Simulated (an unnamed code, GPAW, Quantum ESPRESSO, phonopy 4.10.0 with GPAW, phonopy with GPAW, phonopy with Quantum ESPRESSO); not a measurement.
# Ca3W (Fm-3m): modes at Γ in several programs, part 2 of 2

Is this structure of Ca3W (Fm-3m) stable at the zone centre, and do the programs agree?

Quantum ESPRESSO 7.5; DFT PBE, scalar-relativistic, plane waves, JTH PAW pseudopotentials (first level; the others are named where they enter).

So far. Step 4 (Forces on displaced atoms, Quantum ESPRESSO PBE (own …): The largest force components lie between 0.029 and 0.054 eV/Å. Step 5 (From forces to phonons, Quantum ESPRESSO PBE (own cell)): The lowest optical mode at Γ lies at 75 cm⁻¹.

The structure was built from a prototype and need not be the compound's stable phase.

## 7. Forces on displaced atoms, GPAW PBE (own cell)

Level of this step: DFT PBE, scalar-relativistic, plane waves, GPAW PAW setups (GPAW).

Contents of forces.py:

```python
import os
import numpy as np
from ase.io import read, write
from gpaw import GPAW, PW, FermiDirac
from glob import glob
from ase.parallel import parprint, world

def calculator(label):
    return GPAW(mode=PW(600), xc='PBE', kpts={'size': (8, 8, 8), 'gamma': True}, occupations=FermiDirac(0.1),
                convergence={'forces': 1e-4, 'density': 1e-7}, maxiter=200, txt=label + '.txt')

forces = []
for name in sorted(glob('POSCAR-*')):
    atoms = read(name, format='vasp')
    atoms.calc = calculator(name.replace('POSCAR', 'disp'))
    forces.append(atoms.get_forces())
    parprint(name, 'energy', round(atoms.get_potential_energy(), 6), 'eV  largest force', round(float(abs(forces[-1]).max()), 5), 'eV/A', flush=True)
if world.rank == 0:
    np.save('forces.npy', np.array(forces))
```

Contents of POSCAR:

```
W  Ca
 1.0000000000000000
    -3.8455514000000011    0.0000000000000000    3.8455514000000015
     0.0000000000000000    3.8455514000000015    3.8455514000000011
    -3.8455514000000011    3.8455514000000011    0.0000000000000000
 W   Ca 
   1   3
Direct
  0.0000000000000000  0.0000000000000000 -0.0000000000000000
  0.5000000000000000  0.5000000000000000  0.5000000000000000
  0.7499999999999999  0.7500000000000001  0.7499999999999999
  0.2500000000000000  0.2500000000000000  0.2500000000000000
```

Contents of displace.py:

```python
import phonopy
from phonopy.interface.calculator import read_crystal_structure, write_supercells_with_displacements

cell, info = read_crystal_structure('POSCAR', interface_mode='vasp')
ph = phonopy.Phonopy(cell, supercell_matrix=[1, 1, 1], primitive_matrix='P')
ph.generate_displacements(distance=0.02)
write_supercells_with_displacements('vasp', ph.supercell, ph.supercells_with_displacements)
ph.save('phonopy_disp.yaml')
print(len(ph.supercells_with_displacements), 'displaced supercells of', len(ph.supercell), 'atoms')
```

Run with:

```sh
$ python displace.py
$ mpirun -n 2 gpaw python forces.py
```

What it wrote:

```text
POSCAR-001 energy -13.736678 eV  largest force 0.02873 eV/A
POSCAR-002 energy -13.736482 eV  largest force 0.04236 eV/A
POSCAR-003 energy -13.736359 eV  largest force 0.05331 eV/A
```

The largest force components lie between 0.029 and 0.053 eV/Å.

## 8. Force constants by phonopy, GPAW PBE (own cell)

Contents of phonons.py:

```python
import numpy as np
import phonopy

ph = phonopy.load('phonopy_disp.yaml', produce_fc=False, is_nac=False)
f = np.load('forces.npy')
ph.forces = f - f.mean(axis=1, keepdims=True)
ph.produce_force_constants()
ph.symmetrize_force_constants()
ph.run_qpoints([[0, 0, 0]])
print('THz', np.round(ph.qpoints.frequencies[0], 3))
ph.set_irreps([0, 0, 0], degeneracy_tolerance=0.05)
ph.show_irreps()
```

Run with:

```sh
$ python phonons.py
```

What it wrote:

```text
THz [-0.    -0.     0.     2.22   2.22   2.22   5.165  5.165  5.165  5.944
  5.944  5.944]

-------------------------------
  Irreducible representations
-------------------------------
q-point: [0. 0. 0.]
Point group: m-3m
Point group at q-point: m-3m

Original rotation matrices:

     1         2         3         4         5         6
 --------  --------  --------  --------  --------  --------
  1  0  0  -1  0  0   1  1  1  -1 -1 -1   0  1  0   0 -1  0
  0  1  0   0 -1  0   0  0 -1   0  0  1   1  0  0  -1  0  0
  0  0  1   0  0 -1  -1  0  0   1  0  0  -1 -1 -1   1  1  1

     7         8         9        10        11        12
 --------  --------  --------  --------  --------  --------
  0  0 -1   0  0  1   0  0  1   0  0 -1  -1  0  0   1  0  0
  1  1  1  -1 -1 -1  -1 -1 -1   1  1  1   0 -1  0   0  1  0
  0 -1  0   0  1  0   1  0  0  -1  0  0   1  1  1  -1 -1 -1

    13        14        15        16        17        18
 --------  --------  --------  --------  --------  --------
 -1 -1 -1   1  1  1   0 -1  0   0  1  0   0  0  1   0  0 -1
  0  0  1   0  0 -1  -1  0  0   1  0  0   0  1  0   0 -1  0
  0  1  0   0 -1  0   0  0 -1   0  0  1  -1 -1 -1   1  1  1

    19        20        21        22        23        24
 --------  --------  --------  --------  --------  --------
 -1  0  0   1  0  0  -1 -1 -1   1  1  1   0 -1  0   0  1  0
  0  0 -1   0  0  1   1  0  0  -1  0  0   1  1  1  -1 -1 -1
  0 -1  0   0  1  0   0  0  1   0  0 -1  -1  0  0   1  0  0

    25        26        27        28        29        30
 --------  --------  --------  --------  --------  --------
  1  0  0  -1  0  0   1  1  1  -1 -1 -1   0  1  0   0 -1  0
 -1 -1 -1   1  1  1   0 -1  0   0  1  0   0  0  1   0  0 -1
  0  1  0   0 -1  0   0  0 -1   0  0  1   1  0  0  -1  0  0

    31        32        33        34        35        36
 --------  --------  --------  --------  --------  --------
  0  0 -1   0  0  1  -1 -1 -1   1  1  1   0 -1  0   0  1  0
[...]
37        38        39        40        41        42
 --------  --------  --------  --------  --------  --------
[...]
43        44        45        46        47        48
 --------  --------  --------  --------  --------  --------
[...]
Transformation matrix:

-0.500  0.000 -0.500
 0.000  0.500  0.500
 0.500  0.500  0.000

Rotation matrices after transformation matrix:

     E         i        C4        S4       C4^2       sgh
 --------  --------  --------  --------  --------  --------
[...]
C4        S4       C4^2       sgh       C2        sgd
 --------  --------  --------  --------  --------  --------
[...]
C4^2       sgh       C2        sgd       C3        S6
 --------  --------  --------  --------  --------  --------
[...]
C2        sgd       C3        S6        C4        S4
 --------  --------  --------  --------  --------  --------
[...]
C3        S6        C2        sgd       C3        S6
 --------  --------  --------  --------  --------  --------
[...]
C4        S4        C3        S6        C4        S4
 --------  --------  --------  --------  --------  --------
[...]
0  1  0   0 -1  0   0  0  1   0  0 -1   0  0  1   0  0 -1
  1  0  0  -1  0  0   1  0  0  -1  0  0   0 -1  0   0  1  0

    C3        S6        C2        sgd       C3        S6
 --------  --------  --------  --------  --------  --------
  0 -1  0   0  1  0  -1  0  0   1  0  0   0 -1  0   0  1  0
  0  0  1   0  0 -1   0  0  1   0  0 -1   0  0 -1   0  0  1
 -1  0  0   1  0  0   0  1  0   0 -1  0   1  0  0  -1  0  0

    C2        sgd       C3        S6        C4        S4
 --------  --------  --------  --------  --------  --------
 -1  0  0   1  0  0   0  1  0   0 -1  0   1  0  0  -1  0  0
  0  0 -1   0  0  1   0  0 -1   0  0  1   0  0 -1   0  0  1
  0 -1  0   0  1  0  -1  0  0   1  0  0   0  1  0   0 -1  0

Character table:

  1 (  -0.000): T1u
    ( 3,   0.0) ( 3, 180.0) ( 1,   0.0) ( 1, 180.0) ( 1, 180.0) ( 1,   0.0)
    ( 1,   0.0) ( 1, 180.0) ( 1, 180.0) ( 1,   0.0) ( 1, 180.0) ( 1,   0.0)
    ( 1, 180.0) ( 1,   0.0) ( 1, 180.0) ( 1,   0.0) ( 0,   0.0) ( 0,   0.0)
    ( 1, 180.0) ( 1,   0.0) ( 0,   0.0) ( 0,   0.0) ( 1,   0.0) ( 1, 180.0)
    ( 0,   0.0) ( 0,   0.0) ( 1, 180.0) ( 1,   0.0) ( 0,   0.0) ( 0,   0.0)
    ( 1,   0.0) ( 1, 180.0) ( 0,   0.0) ( 0,   0.0) ( 1,   0.0) ( 1, 180.0)
    ( 0,   0.0) ( 0,   0.0) ( 1, 180.0) ( 1,   0.0) ( 0,   0.0) ( 0,   0.0)
    ( 1, 180.0) ( 1,   0.0) ( 0,   0.0) ( 0,   0.0) ( 1,   0.0) ( 1, 180.0)

  4 (   2.220): T1u
    ( 3,   0.0) ( 3, 180.0) ( 1,   0.0) ( 1, 180.0) ( 1, 180.0) ( 1,   0.0)
    ( 1,   0.0) ( 1, 180.0) ( 1, 180.0) ( 1,   0.0) ( 1, 180.0) ( 1,   0.0)
    ( 1, 180.0) ( 1,   0.0) ( 1, 180.0) ( 1,   0.0) ( 0,   0.0) ( 0,   0.0)
    ( 1, 180.0) ( 1,   0.0) ( 0,   0.0) ( 0,   0.0) ( 1,   0.0) ( 1, 180.0)
    ( 0,   0.0) ( 0,   0.0) ( 1, 180.0) ( 1,   0.0) ( 0,   0.0) ( 0,   0.0)
    ( 1,   0.0) ( 1, 180.0) ( 0,   0.0) ( 0,   0.0) ( 1,   0.0) ( 1, 180.0)
    ( 0,   0.0) ( 0,   0.0) ( 1, 180.0) ( 1,   0.0) ( 0,   0.0) ( 0,   0.0)
    ( 1, 180.0) ( 1,   0.0) ( 0,   0.0) ( 0,   0.0) ( 1,   0.0) ( 1, 180.0)

  7 (   5.165): T2g
[...]
10 (   5.944): T1u
    ( 3,   0.0) ( 3, 180.0) ( 1,   0.0) ( 1, 180.0) ( 1, 180.0) ( 1,   0.0)
    ( 1,   0.0) ( 1, 180.0) ( 1, 180.0) ( 1,   0.0) ( 1, 180.0) ( 1,   0.0)
    ( 1, 180.0) ( 1,   0.0) ( 1, 180.0) ( 1,   0.0) ( 0,   0.0) ( 0,   0.0)
    ( 1, 180.0) ( 1,   0.0) ( 0,   0.0) ( 0,   0.0) ( 1,   0.0) ( 1, 180.0)
    ( 0,   0.0) ( 0,   0.0) ( 1, 180.0) ( 1,   0.0) ( 0,   0.0) ( 0,   0.0)
    ( 1,   0.0) ( 1, 180.0) ( 0,   0.0) ( 0,   0.0) ( 1,   0.0) ( 1, 180.0)
    ( 0,   0.0) ( 0,   0.0) ( 1, 180.0) ( 1,   0.0) ( 0,   0.0) ( 0,   0.0)
    ( 1, 180.0) ( 1,   0.0) ( 0,   0.0) ( 0,   0.0) ( 1,   0.0) ( 1, 180.0)
```

Worked out from the results:

```yaml
highest_optical_zone_centre_mode_no_lo_to_term: 198.3 cm⁻¹
lowest_optical_zone_centre_mode: 74.05 cm⁻¹
```

No LO-TO term; unit eigenvectors of the mass-weighted matrix. Modes at Γ, with each element's share of the kinetic energy:

| mode | frequency (cm⁻¹) | symmetry | W % | Ca % |
| --- | --- | --- | --- | --- |
| 1 | 0.0 | T1u | 60 | 40 |
| 2 | 0.0 | T1u | 60 | 40 |
| 3 | 0.0 | T1u | 60 | 40 |
| 4 | 74.0 | T1u | 37 | 63 |
| 5 | 74.0 | T1u | 37 | 63 |
| 6 | 74.0 | T1u | 37 | 63 |
| 7 | 172.3 | T2g | 0 | 100 |
| 8 | 172.3 | T2g | 0 | 100 |
| 9 | 172.3 | T2g | 0 | 100 |
| 10 | 198.3 | T1u | 2 | 98 |
| 11 | 198.3 | T1u | 2 | 98 |
| 12 | 198.3 | T1u | 2 | 98 |

The highest optical mode goes from 199.1 cm⁻¹ in the first level to 198.3 cm⁻¹, in a cell 1.1 % larger.

## 9. The two compared: Quantum ESPRESSO PBE JTH PAW 40 (own cell) and GPAW PBE 600 (own cell)

Modes are matched by rank at each shared wavevector, so modes of unlike symmetry can be paired where their order differs.

Worked out from the results:

```
root-mean-square difference : 0.73 cm⁻¹
largest difference          : 0.88 cm⁻¹
```

Mode numbers are those of the first run; the acoustic modes at Γ are left out. Frequencies side by side, by row:

| q (reciprocal lattice) | mode | Quantum ESPRESSO PBE JTH PAW 40 (own cell) (cm⁻¹) | GPAW PBE 600 (own cell) (cm⁻¹) |
| --- | --- | --- | --- |
| 0 0 0 | 4 | 74.93 | 74.05 |
| 0 0 0 | 5 | 74.93 | 74.05 |
| 0 0 0 | 6 | 74.93 | 74.05 |
| 0 0 0 | 7 | 172.7 | 172.3 |
| 0 0 0 | 8 | 172.7 | 172.3 |
| 0 0 0 | 9 | 172.7 | 172.3 |
| 0 0 0 | 10 | 199.1 | 198.3 |
| 0 0 0 | 11 | 199.1 | 198.3 |
| 0 0 0 | 12 | 199.1 | 198.3 |

The largest difference on the solved modes is 0.88 cm⁻¹, 0.44 % of the first level's highest frequency.

## 10. The ladder

Results are set side by side.

Optical modes at the zone centre, no LO-TO term. Levels:

| level | volume (Å³/atom) | highest (cm⁻¹) | median (cm⁻¹) | lowest optical (cm⁻¹) | imaginary modes |
| --- | --- | --- | --- | --- | --- |
| Quantum ESPRESSO PBE JTH PAW 40 (own cell) | 28.12 | 199.1 | 172.7 | 74.9 | 0 |
| GPAW PBE 600 (own cell) | 28.43 | 198.3 | 172.3 | 74 | 0 |

The highest mode spans 198.3 to 199.1 cm⁻¹ over the rows.

## 11. Outcome

```
space group after relaxation                                                : Fm-3m
highest and lowest optical mode, Quantum ESPRESSO PBE JTH PAW 40 (own cell) : 199 and 75 cm⁻¹
highest and lowest optical mode, GPAW PBE 600 (own cell)                    : 198 and 74 cm⁻¹
highest optical zone-centre mode (no LO-TO term) (first level)              : 199.1 cm⁻¹
```

What this shows: With Quantum ESPRESSO PBE the optical modes of Ca3W at the zone centre run from 75 to 199 cm⁻¹, so it is stable at Γ. Each in its own relaxed cell, GPAW PBE 600 misses Quantum ESPRESSO PBE JTH PAW 40 by 0.37 % of its highest frequency (root mean square). Where modes are paired by rank, a crossing of modes can hide larger changes than these shares show. Run on this crystal but set aside and not shown: CP2K PBE DZVP-MOLOPT-SR-GTH (Gaussian sets with semicore s-block shells gave wrong forces in tests; it missed the first level by 0.89 % in the root mean square). No row of the table has an imaginary mode at the zone centre; other wavevectors were not solved. These are harmonic frequencies at zero temperature: anharmonic shifts and linewidths and thermal expansion are left out. Spin-orbit coupling is left out, which can matter for the heavy elements here. In a metal the frequencies hang on the k mesh and the smearing, most of all near Kohn anomalies. The structure is a hypothetical one, built on a prototype. The electrons are smeared by 0.1 eV in the forces, which acts like an electron temperature; in a metal or semimetal, modes can move by several per cent with it and with the k mesh.

[Host names and launcher messages were left out of these logs when they were recorded.]

[Logs are printed without paths, hosts, clocks, repeated set-up lines and the standing remarks that a program may print on its own settings, such as how far it seeks lower states.]

[Hosts, paths, dates, database ids (printed as entryN), source tags and the programs' standing remarks are cut or masked in the printed files.]
